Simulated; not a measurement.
# SnS2/MgBr2: short-period superlattices, part 4 of 4

Aim: gap, minibands and decay constants of SnS2/MgBr2 superlattices of several periods. The crystals are SnS2 1T layers and MgBr2 1T layers, on a common net of side 3.68 Å (+0.0 % and -3.9 % against typed lattice constants near PBE's). Layer spacings come from each crystal relaxed along the normal on that net, and the joins take the mean spacing. The stacks are then relaxed. The first steps treat the bulk crystals alone.

PBE+D3(BJ) DFT, plane waves, PAW files (the session's first sound run).

So far, gap on path (eV): step 3 (band edges, strain 0, crystal SnS2 1T layers) 1.19; step 5 (band edges, strain -0.0392, crystal MgBr2 1T layers) 4.58; step 7 (band edges of the superlattice, atomic layers of each crystal 12×6) 1.34; step 10 (band edges of the superlattice, atomic layers of each crystal 3×3) 1.63.

### Step 11. Minibands and complex bands along the stacking, atomic layers of each crystal 3×3

This step: PBE DFT, plane waves, PAW files; complex bands by layer matching along the plane's normal.

The whole cell is now the period, so open channels are minibands and Im kz is the decay through the stack.

File input.yaml:

```yaml
crystal:
  lattice:
    - [3.68, 0.0, 0.0]
    - [-1.84, 3.1869734859, 0.0]
    - [0.0, 0.0, 12.20073289]
  atoms:
    - { symbol: S, position: [0.3333333333, 0.6666666667, 0.0001077467] }
    - { symbol: Sn, position: [0.0, 0.0, 0.1208541942] }
    - { symbol: S, position: [0.6666666667, 0.3333333333, 0.2416006416] }
    - { symbol: Br, position: [0.3333333333, 0.6666666667, 0.4932318189] }
    - { symbol: Mg, position: [0.0, 0.0, 0.6208541942] }
    - { symbol: Br, position: [0.6666666667, 0.3333333333, 0.7484765695] }
kpoints:
  mp_grid: { grid: [8, 8, 2] }
scf:
  occupations: { method: fixed }
  max_iter: 120
hamiltonian:
  xc: pbe
output:
  eigenvalues: true
  transmission:
    leads: [[0, 0]]
    kpoints: [[0.0, 0.0], [-0.5, 0.0]]
    e_range: [-1.5, 3.13]
    de: 0.07
```

Launch:

```bash
$ dft run input.yaml --threads 4 --pin off --max-ram 10240MiB --backend cpu --events-out ev --progress --plain --runs-dir out
```

Numbers of over 12 decimals in the logs are rounded to 6 here.

The program printed:

```text
[...]
Crystal: 6 atoms, lattice volume = 143.091 Å³
Basis set: ecut = 420 eV, 2813 PW (Γ)
Bands: 31, of which v1, the nominal top of the filled ones, is band 25 counted from 1 (24 counted from 0)
Symmetry: 12 space group operations
[...]
k-points: 20 of 128
[...]
SCF iter   1: F=—  HF=-15323.951735 eV  |F-HF|=—  |Δ(HF+E_count)|=         —  Δρ=1.23e-3  dr2=4.16e-3  ethr=1.77e-3  ⟨swp⟩=5.4  Hψ=2483  notcnv=0  defer=75
[...]
SCF iter   7: F=-15323.948529 eV  HF=-15323.948529 eV  |F-HF|=1.60e-8  |Δ(HF+E_count)|=   1.06e-7  Δρ=3.22e-6  dr2=1.41e-8  ethr=2.00e-10  ⟨swp⟩=11.1  Hψ=2692  notcnv=0
SCF 1 converged in 7 iterations: F = -15323.948529 eV  dr2 = 1.41e-8
[...]
transmission: 19 of 38 steps passed
transmission: 38 of 38 steps passed
SCF converged after 7 iterations
Free energy (F): -15323.948529 eV
[...]
Internal energy: -15323.948529 eV  (E = F + TS)
E sigma→0 (E₀):  -15323.948529 eV
Fermi energy:    4.946489 eV
[...]
--- Band table (eV; the first three rows and the last of 20) ---
  k-point 0: bands = [... 21 lower, 4.5776, 4.8362, 4.8427, 4.8427, 7.3690, 8.7703, 10.0565, 10.3769, ... 2 higher]
  k-point 1: bands = [... 21 lower, 4.5469, 4.5469, 4.8490, 4.8490, 7.5636, 8.7573, 10.0045, 10.3768, ... 2 higher]
  k-point 2: bands = [... 21 lower, 4.2586, 4.4696, 4.8156, 4.9465, 7.8624, 9.4353, 10.1392, 10.7365, ... 2 higher]
  k-point 19: bands = [... 21 lower, 3.4511, 3.5700, 4.2809, 4.4779, 7.5799, 10.6525, 11.0922, 11.2340, ... 2 higher]
--- Transmission ---
  basis      : 109 plane waves across, 19 finite elements along
  points     : 2, as listed
[...]
crystal 0  : S2Sn1Br2Mg1, at the sites [0, 0], period 12.2007 Å: whole cells are its period
[...]
channels       : 0.000000e0 a spin
[...]
slowest decay  : 0.1982 /Å at (0.0000, 0.0000)
```

Elapsed: 5.9 s, on 4 threads of Intel Xeon 6975P-C (Granite Rapids), shared host; peak memory 0.58 GiB; 15 s of CPU time.

This step gave:

* decay constant at the filling level, zone centre: 0.1982 Å⁻¹
* decay constant at the filling level, slowest listed point: 0.1982 Å⁻¹

Lower lead, k parallel (0, 0); values up to 1.47711 1/Å, a degenerate pair printed once or twice; energies at which all values exceed this have no row. Table of Im kz of the slowest decaying states by energy, zero at the highest filled level on the SCF mesh:

| energy (eV) | decay 1 (Å⁻¹) | decay 2 (Å⁻¹) | decay 3 (Å⁻¹) | decay 4 (Å⁻¹) |
| --- | --- | --- | --- | --- |
| -1.5000 | 0.945 | 1.33 | 1.36 | - |
| -1.2200 | 0.0445 | 0.801 | 1.33 | 1.33 |
| -1.0100 | 0.0662 | 0.663 | 1.31 | 1.32 |
| -0.7300 | 0.0433 | 0.313 | 1.29 | 1.32 |
| -0.5200 | 0.123 | 1.27 | 1.31 | - |
| -0.2400 | 0.268 | 1.24 | 1.30 | - |
| -0.0300 | 0.0714 | 0.345 | 1.22 | 1.28 |
| 0.2500 | 0.142 | 0.563 | 1.19 | 1.27 |
| 0.5300 | 0.177 | 0.660 | 1.16 | 1.25 |
| 0.7400 | 0.194 | 0.708 | 1.13 | 1.24 |
| 1.0200 | 0.207 | 0.753 | 1.10 | 1.22 |
| 1.2300 | 0.212 | 0.778 | 1.08 | 1.20 |
| 1.5100 | 0.210 | 0.803 | 1.04 | 1.18 |
| 1.7200 | 0.203 | 0.817 | 1.01 | 1.17 |
| 2.0000 | 0.179 | 0.830 | 0.977 | 1.14 |
| 2.2800 | 0.122 | 0.839 | 0.937 | 1.12 |
| 2.4900 | 0.844 | 0.905 | 1.10 | 1.36 |
| 2.7700 | 0.134 | 0.847 | 0.858 | 1.07 |
| 2.9800 | 0.187 | 0.819 | 0.848 | 1.05 |

Lower lead, k parallel (-0.5, 0); values up to 1.47711 1/Å, a degenerate pair printed once or twice; energies at which all values exceed this have no row. Im kz of the slowest decaying states against energy, zero at the highest filled level on the SCF mesh:

| energy (eV) | decay 1 (Å⁻¹) | decay 2 (Å⁻¹) | decay 3 (Å⁻¹) | decay 4 (Å⁻¹) |
| --- | --- | --- | --- | --- |
| -1.430 | 0.212 | 0.234 | 1.21 | - |
| -1.220 | 0.105 | 0.209 | 0.254 | 1.19 |
| -1.010 | 0.0908 | 0.195 | 0.213 | 1.17 |
| -0.800 | 0.204 | 0.227 | 0.255 | 1.15 |
| -0.590 | 0.154 | 0.236 | 0.297 | 1.12 |
| -0.380 | 0.196 | 0.269 | 1.10 | - |
| -0.170 | 0.240 | 0.257 | 1.08 | - |
| -0.030 | 0.277 | 0.349 | 1.07 | - |
| 0.180 | 0.298 | 0.425 | 1.04 | - |
| 0.390 | 0.310 | 0.474 | 1.02 | - |
| 0.600 | 0.317 | 0.508 | 0.998 | - |
| 0.810 | 0.319 | 0.534 | 0.975 | - |
| 1.020 | 0.315 | 0.555 | 0.951 | - |
| 1.230 | 0.304 | 0.571 | 0.927 | - |
| 1.370 | 0.291 | 0.580 | 0.910 | - |
| 1.580 | 0.147 | 0.330 | 0.591 | 0.885 |
| 1.790 | 0.180 | 0.345 | 0.599 | 0.860 |
| 2.000 | 0.250 | 0.352 | 0.605 | 0.834 |
| 2.210 | 0.282 | 0.355 | 0.609 | 0.807 |
| 2.420 | 0.301 | 0.354 | 0.611 | 0.780 |
| 2.630 | 0.314 | 0.350 | 0.611 | 0.751 |
| 2.770 | 0.321 | 0.346 | 0.611 | 0.732 |
| 2.980 | 0.327 | 0.337 | 0.609 | 0.701 |

At the listed wavevectors the last open channel is at -0.10 eV and the next at +1.65 eV on the grid. At +0.81 eV, the grid energy nearest the filling level (the middle of the gap on the SCF mesh), the slowest state at the listed wavevectors decays with κ = 0.198 Å⁻¹, its amplitude falling by e over 5.0 Å.

### Step 12. Relaxation, stack SnS2 6 / MgBr2 3, atomic layers of each crystal 6×3

This step: PBE+D3(BJ) DFT, plane waves, PAW files.

System of this step: SnS2 (6) / MgBr2 (3). The cell holds 9 atoms: 4 S, 2 Sn, 2 Br and 1 Mg. Cell: a = 3.680 Å, b = 3.680 Å, c = 17.993 Å, α = 90.0°, β = 90.0°, γ = 120.0°. Regions: 0: SnS2, 6 atoms (4 S and 2 Sn); 1: MgBr2, 3 atoms (2 Br and 1 Mg). The structure's axis is c.

The stack is relaxed at a fixed cell, since the spacings at the joins were only estimated. The total length stays as laid.

File input.yaml:

```yaml
crystal:
  lattice:
    - [3.68, 0.0, 0.0]
    - [-1.84, 3.1869734859, 0.0]
    - [0.0, 0.0, 17.9925892051]
  atoms:
    - { symbol: S, position: [0.3333333333, 0.6666666667, 0.0] }
    - { symbol: Sn, position: [0.0, 0.0, 0.081950948] }
    - { symbol: S, position: [0.6666666667, 0.3333333333, 0.1639018959] }
    - { symbol: S, position: [0.3333333333, 0.6666666667, 0.321902326] }
    - { symbol: Sn, position: [0.0, 0.0, 0.4038532739] }
    - { symbol: S, position: [0.6666666667, 0.3333333333, 0.4858042219] }
    - { symbol: Br, position: [0.3333333333, 0.6666666667, 0.6561318985] }
    - { symbol: Mg, position: [0.0, 0.0, 0.7429021109] }
    - { symbol: Br, position: [0.6666666667, 0.3333333333, 0.8296723234] }
kpoints:
  mp_grid: { grid: [8, 8, 2] }
scf:
  occupations: { method: fixed }
  max_iter: 120
hamiltonian:
  xc: pbe
  dispersion: d3bj
output:
  eigenvalues: false
  forces: true
relax:
  f_tol: 0.02
  max_steps: 40
```

The program printed:

```text
[...]
Crystal: 9 atoms, lattice volume = 211.018 Å³
Basis set: ecut = 420 eV, 4141 PW (Γ), exchange–correlation on 50×50×250 points (8 copies of the dense FFT grid, shifted against one another)
Bands: 47, of which v1, the nominal top of the filled ones, is band 38 counted from 1 (37 counted from 0)
Symmetry: 12 space group operations
[...]
k-points: 20 of 128
[...]
- { symbol: Sn, position: [5.9845453133530255e-19, 0, 0.083053] }
    - { symbol: S, position: [0.666667, 0.333333, 0.164889] }
    - { symbol: S, position: [0.333333, 0.666667, 0.320915] }
    - { symbol: Sn, position: [-5.98454531335302e-19, 0, 0.402751] }
    - { symbol: S, position: [0.666667, 0.333333, 0.484601] }
    - { symbol: Br, position: [0.333333, 0.666667, 0.656312] }
    - { symbol: Mg, position: [0, 0, 0.742902] }
    - { symbol: Br, position: [0.666667, 0.333333, 0.829492] }
[...]
[key lines of the parts left out:]
SCF converged after 7 iterations
Free energy (F): -23156.152807 eV
Fermi energy:    5.509602 eV
```

Run time: 4.2 s. Hardware: 4 threads; peak memory 0.74 GiB.

Relaxation path:

| step | energy less that of the first step (eV) | largest force component (eV/Å) |
| --- | --- | --- |
| 1 | 0.0000 | 0.0298 |
| 2 | 0.0047 | 0.0553 |
| 3 | -0.0006 | 0.0137 |

Relaxation step 2 was tried and not accepted.

Forces are held to the 12 operations that the run works with; a distortion that breaks them can't arise in this run.

The atoms that moved most (Å):

```csv
atom,dx,dy,dz,length
S6,0.000,0.000,-0.022,0.022
S1,0.000,0.000,0.022,0.022
Sn5,0.000,0.000,-0.020,0.020
Sn2,0.000,0.000,0.020,0.020
S4,0.000,0.000,-0.018,0.018
S3,0.000,0.000,0.018,0.018
```

The largest force component on a free atom ends at 0.014 eV/Å.

### Step 13. Band edges of the superlattice, atomic layers of each crystal 6×3

This step: PBE DFT, plane waves, PAW files.

Another period, with its own band edges.

File input.yaml:

```yaml
crystal:
  lattice:
    - [3.68, 0.0, 0.0]
    - [-1.84, 3.1869734859, 0.0]
    - [0.0, 0.0, 17.9925892051]
  atoms:
    - { symbol: S, position: [0.3333333333, 0.6666666667, 0.0012028813] }
    - { symbol: Sn, position: [0.0, 0.0, 0.0830534391] }
    - { symbol: S, position: [0.6666666667, 0.3333333333, 0.1648892272] }
    - { symbol: S, position: [0.3333333333, 0.6666666667, 0.3209149947] }
    - { symbol: Sn, position: [0.0, 0.0, 0.4027507828] }
    - { symbol: S, position: [0.6666666667, 0.3333333333, 0.4846013406] }
    - { symbol: Br, position: [0.3333333333, 0.6666666667, 0.6563121318] }
    - { symbol: Mg, position: [0.0, 0.0, 0.7429021109] }
    - { symbol: Br, position: [0.6666666667, 0.3333333333, 0.8294920901] }
kpoints:
  mp_grid: { grid: [8, 8, 2] }
  band_path: { path: [VBM, CBM], npoints: 24 }
scf:
  occupations: { method: fixed }
  max_iter: 120
hamiltonian:
  xc: pbe
output:
  eigenvalues: true
  write_potential: true
  write_density: true
  volumetric_format: npy
```

The program printed:

```text
[...]
Crystal: 9 atoms, lattice volume = 211.018 Å³
Basis set: ecut = 420 eV, 4141 PW (Γ)
Bands: 47, of which v1, the nominal top of the filled ones, is band 38 counted from 1 (37 counted from 0)
Symmetry: 12 space group operations
[...]
k-points: 20 of 128
[...]
--- Band table (eV; the first three rows and the last of 20) ---
  k-point 0: bands = [... 34 lower, 5.2302, 5.3200, 5.3200, 5.4656, 7.6095, 8.3396, 9.1905, 9.2220, ... 5 higher]
  k-point 1: bands = [... 34 lower, 5.2351, 5.2351, 5.3177, 5.3177, 7.7221, 8.2602, 9.1877, 9.2296, ... 5 higher]
  k-point 2: bands = [... 34 lower, 4.9222, 5.3156, 5.4308, 5.4818, 8.2325, 8.4243, 9.8596, 9.9594, ... 5 higher]
  k-point 19: bands = [... 34 lower, 4.4009, 4.6323, 5.0539, 5.1977, 7.7856, 8.2281, 10.9954, 11.1540, ... 5 higher]
[key lines of the parts left out:]
SCF converged after 8 iterations
Free energy (F): -23153.365940 eV
Fermi energy:    5.509635 eV
```

Wall time 9.4 s (4 threads); peak memory 0.69 GiB.

The electronic bands at the labelled points (eV, zero at the Fermi level (highest filled level under fixed occupations); v1 is the highest filled band, c1 the lowest empty one):

```
  point     v4     v3     v2     v1    c1    c2    c3    c4
    VBM  -0.61  -0.40  -0.36   0.01  2.89  2.90  4.79  4.83
halfway  -0.70  -0.43  -0.31  -0.20  1.98  2.29  4.88  5.01
    CBM  -0.74  -0.52  -0.49  -0.26  1.49  1.65  4.54  4.59
```

The searched edges give 1.48 eV, against 1.49 eV on the mesh.

### Step 14. Minibands and complex bands along the stacking, atomic layers of each crystal 6×3

This step: PBE DFT, plane waves, PAW files; complex bands by layer matching along the plane's normal.

The whole cell is now the period, so open channels are minibands and Im kz is the decay through the stack.

Edit input.yaml of step 13 so:

```diff
@@ -17,3 +17,2 @@
   mp_grid: { grid: [8, 8, 2] }
-  band_path: { path: [VBM, CBM], npoints: 24 }
 scf:
@@ -25,4 +24,6 @@
   eigenvalues: true
-  write_potential: true
-  write_density: true
-  volumetric_format: npy
+  transmission:
+    leads: [[0, 0]]
+    kpoints: [[0.0, 0.0], [-0.5, 0.0]]
+    e_range: [-1.5, 2.98]
+    de: 0.06
```

The program printed:

```text
[...]
Crystal: 9 atoms, lattice volume = 211.018 Å³
Basis set: ecut = 420 eV, 4141 PW (Γ)
Bands: 47, of which v1, the nominal top of the filled ones, is band 38 counted from 1 (37 counted from 0)
Symmetry: 12 space group operations
[...]
k-points: 20 of 128
[...]
k-point 2: bands = [... 34 lower, 4.9222, 5.3156, 5.4308, 5.4818, 8.2325, 8.4243, 9.8596, 9.9594, ... 5 higher]
  k-point 19: bands = [... 34 lower, 4.4009, 4.6323, 5.0539, 5.1977, 7.7856, 8.2281, 10.9954, 11.1540, ... 5 higher]
--- Transmission ---
  basis      : 109 plane waves across, 27 finite elements along
  points     : 2, as listed
[...]
channels       : 0.000000e0 a spin
[...]
slowest decay  : 0.1750 /Å at (0.0000, 0.0000)
[key lines of the parts left out:]
SCF converged after 8 iterations
Free energy (F): -23153.365940 eV
Fermi energy:    5.509635 eV
```

It took 7.5 s on 4 threads; peak memory 0.74 GiB; 25 s of CPU time.

At the listed wavevectors the last open channel is at -0.06 eV and the next at +1.50 eV on the grid. At +0.72 eV, the grid energy nearest the filling level (the middle of the gap on the SCF mesh), the slowest state at the listed wavevectors decays with κ = 0.175 Å⁻¹, its amplitude falling by e over 5.7 Å.

### Step 15. Outcome

| Property | Result |
| --- | --- |
| gap, 12+6 layers | 1.34 eV |
| gap, 3+3 layers | 1.63 eV |
| gap, 6+3 layers | 1.48 eV |
| least decay at +0.66 eV, listed points, 12+6 layers | 0.177 Å⁻¹ |
| least decay at +0.81 eV, listed points, 3+3 layers | 0.198 Å⁻¹ |
| least decay at +0.72 eV, listed points, 6+3 layers | 0.175 Å⁻¹ |

In words: The gap is smallest for 12+6 layers and largest for 3+3, a spread of 0.28 eV (1.34 to 1.63 eV). Both layers differ between these two. Thickening the first crystal alone, from 3 to 6 planes, takes the gap from 1.63 to 1.48 eV. A semilocal functional narrows gaps.

[Logs are printed without paths, hosts, clocks, repeated set-up lines and the standing remarks that a program may print on its own settings, such as how far it seeks lower states.]

[Hosts, paths, dates, database ids (printed as entryN), source tags and the programs' standing remarks are cut or masked in the printed files.]
